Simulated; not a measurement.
**What other settings do to the phonons of (CaO)2(CdO)1 [001] superlattice, started as rocksalt type**

Which inputs matter for the phonons of (CaO)2(CdO)1 [001] superlattice, started as rocksalt type, and which break the run?

Method: DFT PBEsol, scalar-relativistic, plane waves, PAW.

The structure was built from a prototype and need not be the compound's stable phase.

## (1) The structure

The structure is tetragonal, space group I4/mmm (No. 139). The conventional cell has a = 3.358 Å, b = 3.358 Å, c = 14.140 Å, α = 90.00°, β = 90.00°, γ = 90.00°. Nearest to Ca lie 6 O at 2.32 to 2.39 Å. Cd has 6 O at 2.37 Å nearest. Nearest to O lie 1 Cd at 2.37 Å and 5 Ca at 2.37 to 2.39 Å. Nearest to O lie 2 Ca at 2.32 Å and 4 Cd at 2.37 Å. Farther neighbours and most contacts between anions are not listed.

## (2) Linear response at the zone centre

The cell comes from relaxations at this level that are not shown. The zone centre is the only wavevector solved here; it holds the modes that light can see, as far as symmetry allows. The response to a homogeneous field gives the Born charges and the dielectric tensor, and its change with displacement the Raman tensors.

The input, input.yaml:

```yaml
crystal:
  lattice:
    - [2.3744069779, 2.3744069779, 0.0]
    - [-2.3744069779, 2.3744069779, 0.0]
    - [2.3744069779, 0.0, 7.0701287056]
  atoms:
    - { symbol: Ca, position: [0.0028221207, -0.0028221207, -0.0056442414] }
    - { symbol: Ca, position: [0.3305112126, 0.6694887874, 0.3389775747] }
    - { symbol: Cd, position: [0.6666666667, 0.3333333333, 0.6666666667] }
    - { symbol: O, position: [0.4992665237, 0.5007334763, 0.0014669527] }
    - { symbol: O, position: [0.8340668097, 0.1659331903, 0.3318663807] }
    - { symbol: O, position: [0.1666666667, 0.8333333333, 0.6666666667] }
kpoints:
  mp_grid: { grid: [8, 8, 8] }
hamiltonian:
  xc: pbesol
scf:
  occupations: { method: fixed }
output:
  eigenvalues: true
phonons:
  method: dfpt
  dielectric: true
  rigid_motions: translations
  raman: true
```

On the command line:

```console
> dft run input.yaml --threads 8 --pin off --max-ram 14336MiB --backend cpu --events-out ev --progress --plain --runs-dir out
```

Numbers of over 12 decimals in the logs are rounded to 6 here.

The program printed:

```text
Warning: crystal.symmetry: narrowed to the stabiliser of the run's FFT grids — unitary ops 16 → 4. A phonons.method: dfpt run fills in the rows of the dynamical matrix that it does not solve by its symmetry operations, which is exact only for operations that map its FFT grids onto themselves: filled in by any other, the frequencies could depend on the order in which like atoms are typed, or, by more than the grids' own error, on where the crystal sits among the grids' points. Excluded: 12 operations. The run can therefore solve more perturbations, solve them on more k-points, or both, and cost more. [rest of the remark cut]
Engine: dft, x86_64-unknown-linux-gnu
Pseudopotentials: kind: paw
Pseudopotential: Ca, paw, valence charge 10, recommended cutoff 420 eV (normal), Ca.paw
Pseudopotential: Cd, paw, valence charge 20, recommended cutoff 420 eV (normal), Cd.paw
Pseudopotential: O, paw, valence charge 6, recommended cutoff 420 eV (normal), O.paw
Functional definition: PBEsol
  exchange = pbesol_x
  correlation = pbesol_c
Crystal: 6 atoms, lattice volume = 79.720 Å³
Basis set: ecut = 420 eV, 1555 PW (Γ), exchange–correlation on 48×48×108 points (8 copies of the dense FFT grid, shifted against one another)
Bands: 35, of which v1, the nominal top of the filled ones, is band 29 counted from 1 (28 counted from 0)
Symmetry: 16 space group operations
k-points: 260 of 512 (irreducible under 1 space group operation, time reversal used)
Non-local potential: Ca, projectors of the file, l = 0: 3, l = 1: 2, l = 2: 2
Non-local potential: Cd, projectors of the file, l = 0: 3, l = 1: 2, l = 2: 2, l = 3: 1
Non-local potential: O, projectors of the file, l = 0: 2, l = 1: 2, l = 2: 1
PAW form: soft (Blöchl's): semilocal exchange-correlation on the pseudo side does not see the compensation charge
PAW frozen core: Ca, regenerated for the run's functional, and the local potential with it (the file was generated under x = pbe(κ = 0.804, μ = 0.219515), c = pbe(β = 0.066725))
PAW frozen core: Cd, regenerated for the run's functional, and the local potential with it (the file was generated under x = pbe(κ = 0.804, μ = 0.219515), c = pbe(β = 0.066725))
PAW frozen core: O, regenerated for the run's functional, and the local potential with it (the file was generated under x = pbe(κ = 0.804, μ = 0.219515), c = pbe(β = 0.066725))
PAW one-centre angular grid: Ca, 110 points (default); XC on 64 Gauss nodes
PAW one-centre angular grid: Cd, 590 points (default); XC on 64 Gauss nodes
PAW one-centre angular grid: O, 110 points (default); XC on 64 Gauss nodes
Initial density: superposition of atomic densities (neutral atoms: chi_scale 0, normalization atom), corrected by the library's trained network
Initial wavefunctions: pseudopotential atomic-orbital guess
Functional: x = pbesol(κ = 0.804, μ = 0.123457), c = pbesol(β = 0.046)
SCF iter   1: F=—  HF=-13460.836961 eV  |F-HF|=—  |Δ(HF+E_count)|=         —  Δρ=1.50e-2  dr2=1.60e-1  ethr=1.77e-3  ⟨swp⟩=4.6  Hψ=31632  notcnv=0  defer=878
preconditioner: auto → Resta (q_TF=auto, 2.587 Å⁻¹)  ε∞=4.5  [insulator: Δε(μ)=1.451 eV  Ē_g=15.036 eV  n_scr=20 (ndim 8)  ℏωp=28.2 eV  f_vac=0.000  ε∞_Penn≈4.5]
SCF iter   2: F=—  HF=-13460.797401 eV  |F-HF|=—  |Δ(HF+E_count)|=   3.96e-2  Δρ=3.81e-3  dr2=7.59e-3  ethr=2.75e-4  ⟨swp⟩=2.0  Hψ=16044  notcnv=0  defer=1017
SCF iter   3: F=—  HF=-13460.795791 eV  |F-HF|=—  |Δ(HF+E_count)|=   1.61e-3  Δρ=1.37e-3  dr2=1.74e-3  ethr=1.31e-5  ⟨swp⟩=2.1  Hψ=13437  notcnv=0  defer=1039
SCF iter   4: F=—  HF=-13460.795508 eV  |F-HF|=—  |Δ(HF+E_count)|=   2.83e-4  Δρ=5.18e-4  dr2=2.27e-4  ethr=3.01e-6  ⟨swp⟩=3.0  Hψ=15731  notcnv=0  defer=1039
SCF iter   5: F=—  HF=-13460.795486 eV  |F-HF|=—  |Δ(HF+E_count)|=   2.19e-5  Δρ=2.38e-4  dr2=4.80e-5  ethr=3.91e-7  ⟨swp⟩=2.0  Hψ=13171  notcnv=0  defer=745
SCF iter   6: F=—  HF=-13460.795469 eV  |F-HF|=—  |Δ(HF+E_count)|=   1.77e-5  Δρ=8.47e-5  dr2=4.75e-6  ethr=8.27e-8  ⟨swp⟩=2.0  Hψ=13028  notcnv=0  defer=425
SCF iter   7: F=—  HF=-13460.795474 eV  |F-HF|=—  |Δ(HF+E_count)|=   5.14e-6  Δρ=2.16e-5  dr2=3.10e-7  ethr=8.19e-9  ⟨swp⟩=2.0  Hψ=11363  notcnv=0  defer=397
SCF iter   8: F=—  HF=-13460.795474 eV  |F-HF|=—  |Δ(HF+E_count)|=   1.65e-7  Δρ=3.37e-6  dr2=7.94e-9  ethr=5.35e-10  ⟨swp⟩=2.0  Hψ=12861  notcnv=0  defer=398
SCF iter   9: F=—  HF=-13460.795474 eV  |F-HF|=—  |Δ(HF+E_count)|=   4.03e-9  Δρ=4.47e-7  dr2=1.33e-10  ethr=1.37e-11  ⟨swp⟩=2.4  Hψ=13959  notcnv=0  defer=398
SCF iter  10: F=-13460.795474 eV  HF=-13460.795474 eV  |F-HF|=3.64e-12  |Δ(HF+E_count)|=  1.02e-10  Δρ=8.16e-8  dr2=4.69e-12  ethr=1.00e-12  ⟨swp⟩=12.9  Hψ=57469  notcnv=0
SCF 1 converged in 10 iterations: F = -13460.795474 eV  dr2 = 4.69e-12
  greatest PAW one-centre occupation: 1.000 electrons in one spin orbital (limit 2), on the Cd atom at site 2 (counted from 0), in its partial waves of l = 0
NSCF: frozen V_eff on 3 k-points
DFPT response loops at Γ: preconditioner auto → Resta (q_TF=auto, 2.587 Å⁻¹)  ε∞=6.1 (no band partly filled); β = 1.00, the filter's whole step (`scf.mixing.beta` (0.50) is not read by the response loops at its default; to damp them type it under 1.00, their step now; it binds the ground state too); Broyden in place of MSR1
── the response to a field inside a basis, on 10×10×8 k-points: an SCF that follows is theirs, and a resumed run solves both again ──
Bands: 30, of which v1, the nominal top of the filled ones, is band 29 counted from 1 (28 counted from 0)
k-points: 220
Initial density: handed on by an earlier stage of this run
Initial wavefunctions: pseudopotential atomic-orbital guess (no wavefunctions were taken with the density)
Eigensolver: Dense (220 Hₖ)
SCF iter   1: F=—  HF=-13460.757372 eV  |F-HF|=—  |Δ(HF+E_count)|=         —  Δρ=4.24e-4  dr2=3.06e-5  ethr=1.00e-1
preconditioner: auto → Resta (q_TF=auto, 2.587 Å⁻¹)  ε∞=5.4  [insulator: Δε(μ)=1.776 eV  Ē_g=13.384 eV  n_scr=20 (ndim 8)  ℏωp=28.2 eV  f_vac=0.000  ε∞_Penn≈5.4]
SCF iter   2: F=—  HF=-13460.757376 eV  |F-HF|=—  |Δ(HF+E_count)|=   4.02e-6  Δρ=1.86e-4  dr2=1.12e-5  ethr=5.27e-8
SCF iter   3: F=—  HF=-13460.757378 eV  |F-HF|=—  |Δ(HF+E_count)|=   1.94e-6  Δρ=9.34e-5  dr2=1.81e-6  ethr=1.94e-8
SCF iter   4: F=—  HF=-13460.757378 eV  |F-HF|=—  |Δ(HF+E_count)|=   7.71e-7  Δρ=9.89e-6  dr2=6.96e-8  ethr=3.12e-9
SCF iter   5: F=—  HF=-13460.757378 eV  |F-HF|=—  |Δ(HF+E_count)|=   9.81e-9  Δρ=7.20e-6  dr2=3.63e-8  ethr=1.20e-10
SCF iter   6: F=—  HF=-13460.757378 eV  |F-HF|=—  |Δ(HF+E_count)|=   1.32e-9  Δρ=1.52e-6  dr2=1.30e-9  ethr=6.26e-11
[...]
--- Per-component energies (eV) ---
  E_band       = -577.447388
  E_kinetic    = 1590.009766
  E_local      = -5484.794769  (includes V_loc(G=0)·N_el)
  E_nonlocal   = 312.753327
  E_hartree    = 2315.038696
  E_xc         = -669.311446
  E_vxc        = -847.116165  (∫ρ·V_xc dr)
  E_paw        = -6145.632502  (= ΣΔE_a)
  E_vpaw       = -778.383992  (= ΣTr[D̂ρ^β])
  E_aug_tail   = 0.007138  (compensation charges beyond the density's cutoff)
  E_ewald      = -5379.551098
  E_core_change = 0.685412  (= ΣΔE_core)
  E_smearing   = -0.000000  (= −TS)
  E_closure    = 0.000000  (closes the sum)
  Σ components = -13460.795474   (vs F -13460.795474, Δ=0.00e0)
--- Band table (eV; the first three rows and the last of 260) ---
  k-point 0: bands = [... 25 lower, 8.9169, 8.9442, 9.1339, 9.1339, 11.2159, 13.4002, 14.6188, 16.2258, ... 2 higher]
  k-point 1: bands = [... 25 lower, 8.9100, 8.9100, 9.1382, 9.1382, 11.3821, 13.4020, 14.6184, 15.7741, ... 2 higher]
  k-point 2: bands = [... 25 lower, 8.8946, 8.8946, 9.1472, 9.1472, 11.7286, 13.4062, 14.6175, 15.3472, ... 2 higher]
  k-point 259: bands = [... 25 lower, 8.0980, 8.3945, 8.6783, 8.7094, 14.1002, 14.1361, 14.3416, 16.4768, ... 2 higher]
--- Phonons (Γ-DFPT): 12 representative perturbations + reference, on 260 of 512 k-points (Σ response iterations 41) ---
  ASR residual: 8.005e-5 → 0.000e0 eV/Å²; symmetrization residual: 1.247e-5 eV/Å²
  The last average, over the group as it would stand without the narrowing to the FFT grids, took up to 2.611e-5 eV/Å² of the zone centre's force constants
  ASR residual per site (eV/Å²): 8.01e-5 8.01e-5 4.94e-5 5.10e-5 5.10e-5 2.42e-5
  Γ frequencies (cm⁻¹): 0.00 0.00 0.00 113.31 113.31 163.00 163.00 183.36 251.49 251.49 267.65 300.24 309.89 309.89 310.00 310.00 434.36 439.52
  ε∞ (high-frequency dielectric tensor):
        4.687557     0.000000     0.000000
        0.000000     4.687557     0.000000
        0.000000     0.000000     4.614523
  ε⁰ (static dielectric tensor: ions relaxed, cell fixed):
       17.478826    -0.000000     0.000000
       -0.000000    17.478826    -0.000000
        0.000000    -0.000000    16.038351
  ε⁰ − ε∞ (ionic part):
       12.791269    -0.000000     0.000000
       -0.000000    12.791269    -0.000000
        0.000000    -0.000000    11.423828
  softest optical mode at Γ: 113.31 cm⁻¹; the repairs (sum rule, projections) moved no ω² at Γ by more than (3.57 cm⁻¹)²
  Born effective charges Z* (e; rows j = field, columns β = displacement):
    site 0:
         2.34641    0.00000    0.00000
        -0.00000    2.34641    0.00000
        -0.00000   -0.00000    2.50596
    site 1:
         2.34641    0.00000    0.00000
        -0.00000    2.34641    0.00000
        -0.00000    0.00000    2.50596
    site 2:
         2.45948    0.00000    0.00000
        -0.00000    2.45948    0.00000
         0.00000    0.00000    2.23658
    site 3:
        -2.30329    0.00000   -0.00000
        -0.00000   -2.30329    0.00000
        -0.00000    0.00000   -2.53167
    site 4:
        -2.30329    0.00000    0.00000
        -0.00000   -2.30329    0.00000
         0.00000    0.00000   -2.53167
    site 5:
        -2.54571   -0.00000    0.00000
         0.00000   -2.54571    0.00000
         0.00000    0.00000   -2.18516
  Z* charge neutrality: 7.085e-3 e pre-enforcement
  solved inside a basis spanned on kpoints, on 10×10×8 k-points transformed towards the longest dipole: ε∞ is read to err by 1.4e-2, Z* by 2.3e-2 e (field_mesh: kpoints solves on kpoints); Z* is corrected for what the basis lacks
  Raman tensors (in the event stream and the table raman_tensors.tsv): an entry may err by 5.2e-2 Å², one of the second-order susceptibility by 5.7e-19 pm/V (basis, points and sum rule); their sum over the sites missed zero by 2.220e-16 Å² ahead of its enforcement
  optical modes at Γ without the LO–TO term, one row a degenerate level:
      ω (cm⁻¹)  modes    IR ((D/Å)²/amu)  static Raman (Å⁴/amu)  depolarisation
        113.31      2             0.3379                 0.0000               —
        163.00      2             0.0000                 2.0891           0.750
        183.36      1             3.0322                 0.0000               —
        251.49      2            48.6059                 0.0000               —
        267.65      1             0.0000                11.3010           0.002
        300.24      1            30.1583                 0.0000               —
        309.89      2             0.0000                 3.5289           0.750
        310.00      2            15.5072                 0.0000               —
        434.36      1             0.0000               132.4706           0.036
        439.52      1             0.4363                 0.0000               —
  optical modes at Γ + LO–TO along q̂ = [1.0000, 0.0000, 0.0000]:
      ω (cm⁻¹)  modes    IR ((D/Å)²/amu)  static Raman (Å⁴/amu)  depolarisation
        113.31      1             0.1689                 0.0000               —
        114.30      1             0.0091                 0.0000               —
        163.00      2             0.0000                 2.0891           0.750
        183.36      1             3.0322                 0.0000               —
        251.49      1            24.3030                 0.0000               —
        267.65      1             0.0000                11.3010           0.002
        294.94      1             0.2249                 0.0000               —
        300.24      1            30.1583                 0.0000               —
        309.89      2             0.0000                 3.5289           0.750
        310.00      1             7.7536                 0.0000               —
        434.36      1             0.0000               132.4706           0.036
        439.52      1             0.4363                 0.0000               —
        506.03      1            31.9914                 0.0000               —
  optical modes at Γ + LO–TO along q̂ = [0.0000, 1.0000, 0.0000]:
      ω (cm⁻¹)  modes    IR ((D/Å)²/amu)  static Raman (Å⁴/amu)  depolarisation
        113.31      1             0.1689                 0.0000               —
        114.30      1             0.0091                 0.0000               —
        163.00      2             0.0000                 2.0891           0.750
        183.36      1             3.0322                 0.0000               —
        251.49      1            24.3030                 0.0000               —
        267.65      1             0.0000                11.3010           0.002
        294.94      1             0.2249                 0.0000               —
        300.24      1            30.1583                 0.0000               —
        309.89      2             0.0000                 3.5289           0.750
        310.00      1             7.7536                 0.0000               —
        434.36      1             0.0000               132.4706           0.036
        439.52      1             0.4363                 0.0000               —
        506.03      1            31.9914                 0.0000               —
  optical modes at Γ + LO–TO along q̂ = [0.0000, 0.0000, 1.0000]:
      ω (cm⁻¹)  modes    IR ((D/Å)²/amu)  static Raman (Å⁴/amu)  depolarisation
        113.31      2             0.3379                 0.0000               —
        163.00      2             0.0000                 2.0891           0.750
        194.08      1             0.1514                 0.0000               —
        251.49      2            48.6059                 0.0000               —
        267.65      1             0.0000                11.3010           0.002
        309.89      2             0.0000                 3.5289           0.750
        310.00      2            15.5072                 0.0000               —
        434.36      1             0.0000               132.4706           0.036
        436.16      1             0.5563                 0.0000               —
        532.93      1            32.9191                 0.0000               —
[key lines of the parts left out:]
SCF converged after 10 iterations
Free energy (F): -13460.795474 eV
Fermi energy:    9.584337 eV
```

The job ended after 7 min (8 threads of Intel Xeon 6975P-C (Granite Rapids), shared host; peak memory 4.2 GiB).

Numbers from this step:

* gap on the k-mesh: 1.632 eV
* volume per atom: 13.29 Å³
* sum-rule residual before enforcement: 8.01e-5 eV/Å²
* miss of the charge sum rule: 0.007085 e
* estimated error of the dielectric tensor: 0.01444
* estimated error of the Born charges: 0.02263 e
* point group: 4/mmm
* highest optical mode at the zone centre (no LO-TO term): 439.5 cm⁻¹
* lowest optical zone-centre mode: 113.3 cm⁻¹
* mean high-frequency dielectric constant: 4.663
* largest Born charge (third of the trace): -2.426 e
* mean static dielectric constant: 17.00
* top of the zone-centre spectrum with the field: 532.9 cm⁻¹

(Part 1 of 2 ends here.)

[Logs are printed without paths, hosts, clocks, repeated set-up lines and the standing remarks that a program may print on its own settings, such as how far it seeks lower states.]

[Hosts, paths, dates, database ids (printed as entryN), source tags and the programs' standing remarks are cut or masked in the printed files.]
